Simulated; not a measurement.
# Simulated STM of Au(110)-(2x1)-Li, hollow site

What would an STM show on Au(110)-(2x1)-Li, hollow site at several biases?

Program: an electronic-structure code. Level of theory: plane-wave DFT, PBE, built-in PAW, in the first sound run; inputs show where later runs differ. Results are calculated unless marked as measured.

Most raw output is cut from this account.

## 1. Starting point

The cell holds 11 atoms: 10 Au and 1 Li. Cell: a = 4.080 Å, b = 5.770 Å, c = 23.773 Å, α = 90.0°, β = 90.0°, γ = 90.0°. Vacuum lies along c.

## 2. Relaxing the slab

The structure is relaxed first, because levels and dipoles at a surface follow the positions of the outer atoms.

Input file input.yaml:

```yaml
crystal:
  lattice:
    - [4.08, 0.0, 0.0]
    - [0.0, 5.7699913345, 0.0]
    - [0.0, 0.0, 23.7729788718]
  atoms:
    - { symbol: Au, position: [0.0, 0.0, 0.3575487971] }
    - { symbol: Au, position: [0.0, 0.5, 0.3575487971] }
    - { symbol: Au, position: [0.5, 0.25, 0.4182268401] }
    - { symbol: Au, position: [0.5, 0.75, 0.4182268401] }
    - { symbol: Au, position: [0.0, 0.0, 0.4789048831] }
    - { symbol: Au, position: [0.0, 0.5, 0.4789048831] }
    - { symbol: Au, position: [0.5, 0.25, 0.5395829261] }
    - { symbol: Au, position: [0.5, 0.75, 0.5395829261] }
    - { symbol: Au, position: [0.0, 0.0, 0.600260969] }
    - { symbol: Au, position: [0.0, 0.5, 0.600260969] }
    - { symbol: Li, position: [0.5, 0.25, 0.6424512029] }
kpoints:
  mp_grid: { grid: [7, 5, 1] }
hamiltonian:
  xc: pbe
scf:
  occupations: { method: fermi_dirac, width: 0.1 }
  convergence: { dr2_threshold: 1.0e-08 }
efield:
  axis: 3
  dipole_correction: true
  ramp_position: 0.97
  ramp_width: 0.06
relax:
  f_tol: 0.015
  max_steps: 90
  constraints: [{ sites: [0, 1, 2, 3] }]
output:
  write_potential: true
  write_density: true
  volumetric_format: npy
```

Run with:

```
$ dft run input.yaml --threads 4 --pin off --max-ram 6144MiB --backend cpu --events-out ev --progress --plain --runs-dir out
```

Run time: 1.7 min. Hardware: 4 threads of Arm Neoverse V1, shared host; peak memory 1.7 GiB.

Relaxation path:

```csv
step,energy less that of the first step (eV),largest force component (eV/Å)
1,0.0000,0.6728
2,-0.1786,0.2768
3,-0.2331,0.0966
4,-0.2377,0.0089
```

The run keeps the 4 symmetry operations that it works with, so distortions that break them were not tested.

The atoms that moved most (Å):

```csv
atom,dx,dy,dz,length
Li11,0.000,0.000,0.401,0.401
Au8,0.000,0.000,0.286,0.286
Au9,0.000,0.011,0.272,0.272
Au10,0.000,-0.011,0.272,0.272
Au7,0.000,0.000,0.160,0.160
Au6,0.000,0.014,0.107,0.108
Au5,0.000,-0.014,0.107,0.108
```

This step gave:

```yaml
energy_at_zero_smearing: -131696.5579 eV
work_function_upper_face: 3.275 eV
work_function_lower_face: 4.916 eV
dipole_along_the_normal: 0.2135 e·Å
step_between_the_vacuum_levels: -1.641 eV
```

The relaxation took 4 steps and lowered the energy by 0.24 eV; the largest force on the free atoms ends at 0.0089 eV/Å.

The work function of the upper face is 3.28 eV.

## 3. Band densities for the images

This step: plane-wave DFT, PBE, built-in PAW; Tersoff-Hamann images.

In the Tersoff-Hamann model the current follows the density of the states between the Fermi level and the bias, at the tip's place. That density is a faint tail, so the mesh is dense, empty bands are added and converged tightly, and narrow windows give the spectrum.

Input file input.yaml:

```yaml
crystal:
  lattice:
    - [4.08, 0.0, 0.0]
    - [0.0, 5.7699913345, 0.0]
    - [0.0, 0.0, 23.7729788718]
  atoms:
    - { symbol: Au, position: [0.0, 0.0, 0.3575487971] }
    - { symbol: Au, position: [0.0, 0.5, 0.3575487971] }
    - { symbol: Au, position: [0.5, 0.25, 0.4182268401] }
    - { symbol: Au, position: [0.5, 0.75, 0.4182268401] }
    - { symbol: Au, position: [0.0, -0.0024553763, 0.4833968459] }
    - { symbol: Au, position: [0.0, 0.5024553763, 0.4833968459] }
    - { symbol: Au, position: [0.5, 0.25, 0.5463138849] }
    - { symbol: Au, position: [0.5, 0.75, 0.5516290552] }
    - { symbol: Au, position: [0.0, 0.0019584225, 0.6116819044] }
    - { symbol: Au, position: [0.0, 0.4980415775, 0.6116819044] }
    - { symbol: Li, position: [0.5, 0.25, 0.6593157013] }
kpoints:
  mp_grid: { grid: [14, 10, 1] }
hamiltonian:
  xc: pbe
scf:
  occupations: { method: fermi_dirac, width: 0.05 }
  convergence: { dr2_threshold: 1.0e-09 }
  n_extra_bands: 23
efield:
  axis: 3
  dipole_correction: true
  ramp_position: 0.97
  ramp_width: 0.06
output:
  band_densities:
    - { e_range: [-0.3, 0] }
    - { e_range: [-1.0, 0] }
    - { e_range: [-2.0, 0] }
    - { e_range: [0, 0.3] }
    - { e_range: [0, 1.0] }
    - { e_range: [0, 2.0] }
    - { e_range: [-2.0, -1.8] }
    - { e_range: [-1.8, -1.6] }
    - { e_range: [-1.6, -1.4] }
    - { e_range: [-1.4, -1.2] }
    - { e_range: [-1.2, -1.0] }
    - { e_range: [-1.0, -0.8] }
    - { e_range: [-0.8, -0.6] }
    - { e_range: [-0.6, -0.4] }
    - { e_range: [-0.4, -0.2] }
    - { e_range: [-0.2, 0.0] }
    - { e_range: [0.0, 0.2] }
    - { e_range: [0.2, 0.4] }
    - { e_range: [0.4, 0.6] }
    - { e_range: [0.6, 0.8] }
    - { e_range: [0.8, 1.0] }
    - { e_range: [1.0, 1.2] }
    - { e_range: [1.2, 1.4] }
    - { e_range: [1.4, 1.6] }
    - { e_range: [1.6, 1.8] }
    - { e_range: [1.8, 2.0] }
  band_residual_tolerance: 0.0001
  dos: { projected: true, e_range: [-5, 4] }
  write_potential: true
  write_density: true
  volumetric_format: npy
```

The job ended after 2.7 min (4 threads; peak memory 3.7 GiB; 10 min of CPU time).

Numbers from this step:

```yaml
energy_at_zero_smearing: -131696.5214 eV
work_function_upper_face: 3.271 eV
work_function_lower_face: 4.919 eV
dipole_along_the_normal: 0.2143 e·Å
decay_constant_at_minus_0p3_v: 0.9354 Å⁻¹
decay_constant_at_minus_1_v: 0.9843 Å⁻¹
decay_constant_at_minus_2_v: 1.034 Å⁻¹
decay_constant_at_plus_0p3_v: 0.9099 Å⁻¹
decay_constant_at_plus_1_v: 0.9052 Å⁻¹
decay_constant_at_plus_2_v: 0.7438 Å⁻¹
step_between_the_vacuum_levels: -1.647 eV
```

Tip height over the top atom over a1 and a2. Constant current at the density 3.107e-05 e/Å^3, sample bias +0.3 V.

Ten even steps from '_' (3.27 Å) to '@' (3.65 Å):
```
++++++++++++++========------------------========++++++++++++
============--------::::::::::::::::::::::--------==========
------------::::::::......................::::::::----------
----::::::::::........__________________........::::::::::--
::::::::::::........______________________........::::::::::
----::::::::::........__________________........::::::::::--
------------::::::::......................::::::::----------
============--------::::::::::::::::::::::--------==========
++++++++++++++========------------------========++++++++++++
##**************++++++++++==========++++++++++**************
%%%%############**************++**************############%%
%%%%%%%%%%%%%%%%############******############%%%%%%%%%%%%%%
@@@@@@@@@@@@%%%%%%%%%%%%##############%%%%%%%%%%%%@@@@@@@@@@
@@@@@@@@@@@@@@@@@@%%%%%%%%%%%%%%%%%%%%%%%%%%@@@@@@@@@@@@@@@@
@@@@@@@@@@@@@@@@@@%%%%%%%%%%%%%%%%%%%%%%%%%%@@@@@@@@@@@@@@@@
@@@@@@@@@@@@@@@@@@%%%%%%%%%%%%%%%%%%%%%%%%%%@@@@@@@@@@@@@@@@
@@@@@@@@@@@@%%%%%%%%%%%%##############%%%%%%%%%%%%@@@@@@@@@@
%%%%%%%%%%%%%%%%############******############%%%%%%%%%%%%%%
%%%%############**************++**************############%%
##**************++++++++++==========++++++++++**************
```
Columns: a1 from 0 to 0.967; rows upwards: a2 from 0 to 0.95.

Tip height over the top atom over a1 and a2. Constant current at the density 1.035e-04 e/Å^3, sample bias +1 V.

Values in Å, 12 rows by 16 columns, each cell a mean:
```
3.47 3.46 3.45 3.43 3.41 3.38 3.36 3.35 3.34 3.35 3.37 3.39 3.42 3.44 3.46 3.47
3.38 3.38 3.36 3.34 3.31 3.29 3.26 3.25 3.24 3.25 3.27 3.30 3.33 3.35 3.37 3.38
3.34 3.33 3.31 3.29 3.26 3.23 3.21 3.19 3.18 3.20 3.22 3.25 3.28 3.30 3.32 3.33
3.36 3.35 3.34 3.31 3.29 3.26 3.23 3.22 3.21 3.22 3.24 3.27 3.30 3.33 3.35 3.36
3.44 3.43 3.41 3.39 3.37 3.34 3.32 3.31 3.30 3.31 3.33 3.36 3.38 3.40 3.42 3.43
3.53 3.52 3.51 3.49 3.47 3.45 3.43 3.41 3.41 3.42 3.43 3.46 3.48 3.50 3.51 3.52
3.62 3.61 3.60 3.58 3.57 3.55 3.53 3.52 3.52 3.52 3.54 3.56 3.57 3.59 3.61 3.61
3.67 3.66 3.65 3.64 3.62 3.61 3.59 3.58 3.58 3.59 3.60 3.61 3.63 3.65 3.66 3.67
3.69 3.69 3.68 3.67 3.65 3.63 3.62 3.61 3.61 3.62 3.63 3.64 3.66 3.67 3.68 3.69
3.68 3.68 3.67 3.65 3.64 3.62 3.61 3.60 3.60 3.60 3.61 3.63 3.65 3.66 3.67 3.68
3.64 3.63 3.62 3.61 3.59 3.57 3.56 3.55 3.54 3.55 3.56 3.58 3.60 3.62 3.63 3.64
3.57 3.56 3.55 3.53 3.51 3.49 3.48 3.46 3.46 3.47 3.48 3.50 3.52 3.54 3.56 3.57
```
Columns: a1 from 0 to 0.967; rows upwards: a2 from 0 to 0.95.

Tip height over the top atom over a1 and a2. Constant current at the density 1.801e-05 e/Å^3, sample bias -0.3 V.

Values in Å, 12 rows by 16 columns, each cell a mean:
```
3.48 3.47 3.46 3.44 3.42 3.40 3.38 3.37 3.36 3.37 3.39 3.41 3.43 3.45 3.47 3.48
3.41 3.40 3.39 3.37 3.35 3.32 3.30 3.29 3.29 3.30 3.31 3.33 3.36 3.38 3.40 3.41
3.37 3.36 3.35 3.33 3.31 3.28 3.26 3.25 3.24 3.25 3.27 3.29 3.32 3.34 3.35 3.36
3.39 3.38 3.37 3.35 3.33 3.30 3.28 3.27 3.27 3.27 3.29 3.31 3.34 3.36 3.37 3.38
3.45 3.45 3.43 3.41 3.39 3.37 3.35 3.34 3.33 3.34 3.36 3.38 3.40 3.42 3.44 3.45
3.53 3.52 3.51 3.49 3.47 3.45 3.43 3.42 3.42 3.42 3.44 3.46 3.48 3.50 3.52 3.53
3.61 3.60 3.59 3.57 3.55 3.53 3.51 3.50 3.50 3.51 3.52 3.54 3.56 3.58 3.60 3.61
3.65 3.65 3.64 3.62 3.60 3.58 3.57 3.55 3.55 3.56 3.57 3.59 3.61 3.63 3.64 3.65
3.67 3.67 3.66 3.64 3.63 3.61 3.59 3.58 3.58 3.58 3.60 3.61 3.63 3.65 3.66 3.67
3.66 3.66 3.65 3.63 3.61 3.60 3.58 3.57 3.56 3.57 3.59 3.60 3.62 3.64 3.65 3.66
3.63 3.62 3.61 3.59 3.57 3.55 3.54 3.52 3.52 3.53 3.54 3.56 3.58 3.60 3.62 3.62
3.57 3.56 3.55 3.53 3.51 3.49 3.47 3.46 3.46 3.46 3.48 3.50 3.52 3.54 3.56 3.57
```
Columns: a1 from 0 to 0.967; rows upwards: a2 from 0 to 0.95.

Tip height over the top atom over a1 and a2. Constant current at the density 3.641e-05 e/Å^3, sample bias -2 V.

Ten even steps from '0' (3.27 Å) to '9' (3.66 Å):
```
666555544443333333334444555566
555444433322222222222333444455
443333322211111111111222333334
333322221110000000001112222333
332222211100000000000111222223
333322221110000000001112222333
443333322211111111111222333334
555444433322222222222333444455
666555544443333333334444555566
777766665554444444445556666777
888877776665555555556667777888
988888877766666666666777888888
999998888777766666777788889999
999999988877777777777888999999
999999988887777777778888999999
999999988877777777777888999999
999998888777766666777788889999
988888877766666666666777888888
888877776665555555556667777888
777766665554444444445556666777
```
Columns: a1 from 0 to 0.967; rows upwards: a2 from 0 to 0.95.

Density over a1 and a2. Constant height 3.5 Å over the top atom, sample bias +0.3 V.

Values in units of 1e-5 e/Å³, 12 rows by 16 columns, each cell a mean:
```
3.0 3.0 2.9 2.8 2.7 2.7 2.6 2.6 2.6 2.6 2.6 2.7 2.8 2.9 2.9 3.0
2.7 2.7 2.6 2.5 2.5 2.4 2.3 2.3 2.3 2.3 2.4 2.4 2.5 2.6 2.6 2.7
2.5 2.5 2.5 2.4 2.3 2.3 2.2 2.2 2.2 2.2 2.2 2.3 2.4 2.4 2.5 2.5
2.6 2.6 2.5 2.5 2.4 2.3 2.3 2.2 2.2 2.2 2.3 2.4 2.4 2.5 2.6 2.6
2.9 2.8 2.8 2.7 2.6 2.6 2.5 2.5 2.4 2.5 2.5 2.6 2.7 2.7 2.8 2.9
3.2 3.2 3.1 3.1 3.0 2.9 2.8 2.8 2.8 2.8 2.9 2.9 3.0 3.1 3.2 3.2
3.7 3.6 3.6 3.5 3.4 3.3 3.2 3.2 3.2 3.2 3.3 3.4 3.5 3.5 3.6 3.7
4.0 3.9 3.9 3.8 3.7 3.6 3.5 3.5 3.5 3.5 3.6 3.7 3.8 3.8 3.9 4.0
4.1 4.1 4.0 4.0 3.9 3.8 3.7 3.6 3.6 3.7 3.7 3.8 3.9 4.0 4.1 4.1
4.1 4.0 4.0 3.9 3.8 3.7 3.6 3.6 3.6 3.6 3.7 3.7 3.8 3.9 4.0 4.0
3.8 3.8 3.7 3.6 3.5 3.4 3.4 3.3 3.3 3.3 3.4 3.5 3.6 3.7 3.7 3.8
3.4 3.4 3.3 3.3 3.2 3.1 3.0 3.0 3.0 3.0 3.0 3.1 3.2 3.3 3.4 3.4
```
Columns: a1 from 0 to 0.967; rows upwards: a2 from 0 to 0.95.

The local density of states 4 A over the top atom by energy, zero at the Fermi level; values in e/(Å³ eV):

```csv
energy (eV),mean over the cell,over Li (atom 11),over Au (atom 9)
-1.90,3.5e-6,3.9e-6,3.8e-6
-1.70,5.7e-6,6.4e-6,6.1e-6
-1.50,4.1e-6,4.5e-6,4.5e-6
-1.30,3.5e-6,3.7e-6,3.9e-6
-1.10,2.8e-6,3.3e-6,3.1e-6
-0.90,3.3e-6,3.3e-6,3.8e-6
-0.70,2.5e-6,2.4e-6,3.0e-6
-0.50,3.0e-6,3.1e-6,3.6e-6
-0.30,4.4e-6,3.5e-6,6.1e-6
-0.10,3.2e-5,3.8e-5,3.3e-5
0.10,3.6e-5,4.3e-5,3.8e-5
0.30,6.2e-5,7.3e-5,6.5e-5
0.50,2.8e-5,3.1e-5,3.1e-5
0.70,4.8e-5,5.8e-5,5.3e-5
0.90,3.7e-5,5.1e-5,3.9e-5
1.10,4.7e-5,6.0e-5,5.0e-5
1.30,2.8e-5,3.2e-5,3.0e-5
1.50,5.6e-5,7.1e-5,5.7e-5
1.70,3.5e-5,4.2e-5,3.9e-5
1.90,3.1e-4,3.9e-4,3.1e-4
```

States from 0 to 1 eV. Planar mean of the window's density against height over the top atom:

```csv
height over the top atom (Å),planar mean of the window's density (e/Å³)
1.50,0.00282
1.75,0.00193
2.00,0.00131
2.25,8.7e-4
2.50,5.8e-4
2.75,3.8e-4
3.00,2.5e-4
3.25,1.6e-4
3.50,1.0e-4
3.75,6.6e-5
4.00,4.2e-5
4.25,2.7e-5
4.50,1.7e-5
4.75,1.1e-5
5.00,6.7e-6
5.25,4.2e-6
5.50,2.6e-6
5.75,1.6e-6
6.00,1.0e-6
6.25,6.3e-7
6.50,3.9e-7
6.75,2.4e-7
```

Projected DOS per atom over height of the atomic layer and energy from the Fermi level. Layers: Au2 Au2 Au2 Au2 Au2 Li from below.

Values in states/eV, 22 rows by 6 columns, each cell a mean:
```
0.10 0.13 0.16 0.15 0.09 0.55
0.09 0.17 0.27 0.21 0.14 0.44
0.12 0.12 0.12 0.10 0.17 0.26
0.16 0.16 0.14 0.12 0.19 0.38
0.19 0.21 0.19 0.17 0.20 0.37
0.20 0.19 0.17 0.15 0.13 0.13
0.25 0.23 0.25 0.20 0.17 0.13
0.27 0.24 0.21 0.24 0.18 0.14
0.32 0.28 0.24 0.27 0.24 0.18
0.33 0.31 0.28 0.35 0.25 0.21
0.27 0.25 0.24 0.27 0.25 0.12
0.26 0.22 0.25 0.23 0.25 0.09
0.38 0.31 0.32 0.30 0.31 0.14
0.91 0.57 0.58 0.40 0.37 0.12
3.47 2.68 2.46 1.74 1.47 0.10
3.69 2.05 1.87 2.69 2.78 0.06
2.70 2.29 1.87 2.61 3.33 0.10
3.23 1.75 2.27 1.74 3.21 0.07
2.42 1.86 2.01 1.95 2.86 0.06
2.78 2.19 2.95 2.08 3.33 0.04
1.76 2.19 1.94 1.93 2.13 0.04
1.96 3.08 1.95 2.73 2.30 0.04
```
Columns: height of the atomic layer (Å) from 8.5 to 15.7 (not evenly spaced); rows upwards: energy from the Fermi level (eV) from -4.97 to 3.92.

Band density in the cb plane at fractional x = 0.500, with atoms of Au and Li within 0.2 Å of it.

Ten steps, logarithmic in the rise over the least value, from '0' (0.00 × 1e-2 Å⁻³) to '9' (3.75 × 1e-2 Å⁻³), each cell a mean:
```
23344444444433444454444433211000000000000000
23344556665433455565543332211000000000000000
22344578886534578876543322110000000000000000
22334579987544679987543222110000000000000000
22344578886534578876543322110000000000000000
23344556665433455565443332211000000000000000
23344444444433444454444433211000000000000000
23344444444433444444444443221100000000000000
23334445555444445554444443321100000000000000
22334467776444577765444333321100000000000000
12334578986545689986543442221100000000000000
12334578986545689986543442221100000000000000
22334467776444577765444333321100000000000000
23334445555444444454444443321100000000000000
23344444444433444444444443221100000000000000
```
Columns run along c (16.0 Å, from fractional 0.30 to 0.97 of the cell), rows up along b (5.8 Å). Atoms in or near the plane, at fractional coordinates: Au at (0.42, 0.25), Au at (0.42, 0.75), Au at (0.55, 0.25), Au at (0.55, 0.75), Li at (0.66, 0.25).

Band density in the cb plane at fractional x = 0.500, with atoms of Au and Li within 0.2 Å of it.

Ten steps, logarithmic in the rise over the least value, from '0' (0.00 Å⁻³) to '9' (0.11 Å⁻³), each cell a mean:
```
22334445544333445554444332210000000000000000
12334457775433467765443332110000000000000000
12334468986434578875443322110000000000000000
12334469985434569975443321100000000000000000
12334468986434578875443322110000000000000000
12334457765433467765443332110000000000000000
22334445544333445554444332210000000000000000
22334444444333444444444433211000000000000000
22334456654334456654444433211000000000000000
12334467875444578865444332211000000000000000
12334468986444689975443342111000000000000000
12334468986444689975443342111000000000000000
12334467875444578865444332211000000000000000
22334455654334456654444433211000000000000000
22334444444333444444444433211000000000000000
```
Columns run along c (16.0 Å, from fractional 0.30 to 0.97 of the cell), rows up along b (5.8 Å). Atoms in or near the plane, at fractional coordinates: Au at (0.42, 0.25), Au at (0.42, 0.75), Au at (0.55, 0.25), Au at (0.55, 0.75), Li at (0.66, 0.25).

(Part 1 of 2 ends here.)

[Logs are printed without paths, hosts, clocks, repeated set-up lines and the standing remarks that a program may print on its own settings, such as how far it seeks lower states.]

[Hosts, paths, dates, database ids (printed as entryN), source tags and the programs' standing remarks are cut or masked in the printed files.]
